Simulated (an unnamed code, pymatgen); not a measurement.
# Powder patterns of RuS with pymatgen

Aim: the powder lines of RuS, from the structure by a short script. The structure is made up (other elements in a known structure type) and was relaxed with DFT (r2SCAN) in that symmetry; it need not be stable.

Library: pymatgen 2026.9.24; kinematic powder X-ray diffraction, neutral independent atoms without anomalous dispersion, Lorentz-polarisation factor of an unpolarised beam without monochromator.

## Run 1: Cu Kα (mean) X-rays, λ = 1.54184 Å

Contents of sample.cif:

```cif
data_sample
_cell_length_a 6.10886
_cell_length_b 6.10886
_cell_length_c 2.91117
_cell_angle_alpha 90.0000
_cell_angle_beta 90.0000
_cell_angle_gamma 120.0000
_space_group_name_H-M_alt 'P-62m'
_space_group_IT_number 189
loop_
_space_group_symop_operation_xyz
  'x,y,z'
  '-x+y,-x,-z'
  '-y,x-y,z'
  'x,y,-z'
  '-x+y,-x,z'
  '-y,x-y,-z'
  'y,x,z'
  '-x,-x+y,-z'
  'x-y,-y,z'
  'y,x,-z'
  '-x,-x+y,z'
  'x-y,-y,-z'
loop_
_atom_site_label
_atom_site_type_symbol
_atom_site_fract_x
_atom_site_fract_y
_atom_site_fract_z
_atom_site_occupancy
  Ru1 Ru 0.000000 0.000000 0.000000 1
  Ru2 Ru 0.333333 0.666667 0.500000 1
  S1 S 0.000000 0.35992 0.000000 1
```

Contents of run.py:

```python
from pymatgen.analysis.diffraction.xrd import XRDCalculator
from pymatgen.core import Structure

s = Structure.from_file("sample.cif")
print(s.composition.formula, "|", len(s), "sites | density %.3f g/cm^3" % s.density)
calc = XRDCalculator(wavelength="CuKa", debye_waller_factors={"Ru": 0.83, "S": 1.4})
pat = calc.get_pattern(s, two_theta_range=(10, 75))
print("two_theta,d_spacing,intensity,reflections")
for tt, d, i, hkls in zip(pat.x, pat.d_hkls, pat.y, pat.hkls):
    if i < 0.5:
        continue
    print(f"{tt:.3f},{d:.4f},{i:.2f}," + " ".join("(" + " ".join(map(str, h["hkl"])) + ")x%d" % h["multiplicity"] for h in hkls))
```

```console
$ python run.py
```

```text
Ru3 S3 | 6 sites | density 7.049 g/cm^3
two_theta,d_spacing,intensity,reflections
16.758,5.2904,0.52,(1 0 -1 0)x6
29.238,3.0544,100.00,(2 -1 -1 0)x6
35.187,2.5505,61.75,(1 0 -1 1)x12
42.917,2.1073,24.50,(2 -1 -1 1)x12
46.380,1.9577,34.76,(2 0 -2 1)x12
51.846,1.7635,36.57,(3 0 -3 0)x6
55.773,1.6482,32.68,(3 -1 -2 1)x24
60.635,1.5272,11.06,(4 -2 -2 0)x6
63.961,1.4556,6.13,(0 0 0 2)x2
69.505,1.3524,4.26,(4 -2 -2 1)x12
71.845,1.3140,12.13,(2 -1 -1 2)x12
72.082,1.3103,11.07,(4 -1 -3 1)x24
```

Time and hardware: 1.5 s on 4 threads of AMD EPYC 7R32 (Zen 2), with other jobs on the host, peak memory 0.18 GiB.

12 lines are printed; the strongest is 110 at 29.24° (d = 3.054 Å).

**Reading.** The cell of run 1 is hexagonal, P-62m. In the true structure no condition holds for general hkl: the lattice is primitive. The space group sets no further condition on zones or rows. Absences alone leave P3, P-3, P312, P321, P3m1, P31m, P-31m, P-3m1, P6, P-6, P6/m, P622, P6mm, P-6m2, P-62m and P6/mmm; intensities must choose among them. The listed lines don't settle it: they also obey conditions that the true group lacks (for one, 00l: l=2n), since the lines that break them are weak, overlapped or out of range. Groups such as P6_3, P6_3/m and P6_322, each with conditions of its own, can't be excluded from this list. pymatgen writes hexagonal indices with four numbers and prints one member of each family of equal d, which need not be the member that the centring allows; its multiplicities count absent members too.

[Logs are printed without paths, hosts, clocks, repeated set-up lines and the standing remarks that a program may print on its own settings, such as how far it seeks lower states.]

[A formula made up here can match a known compound.]
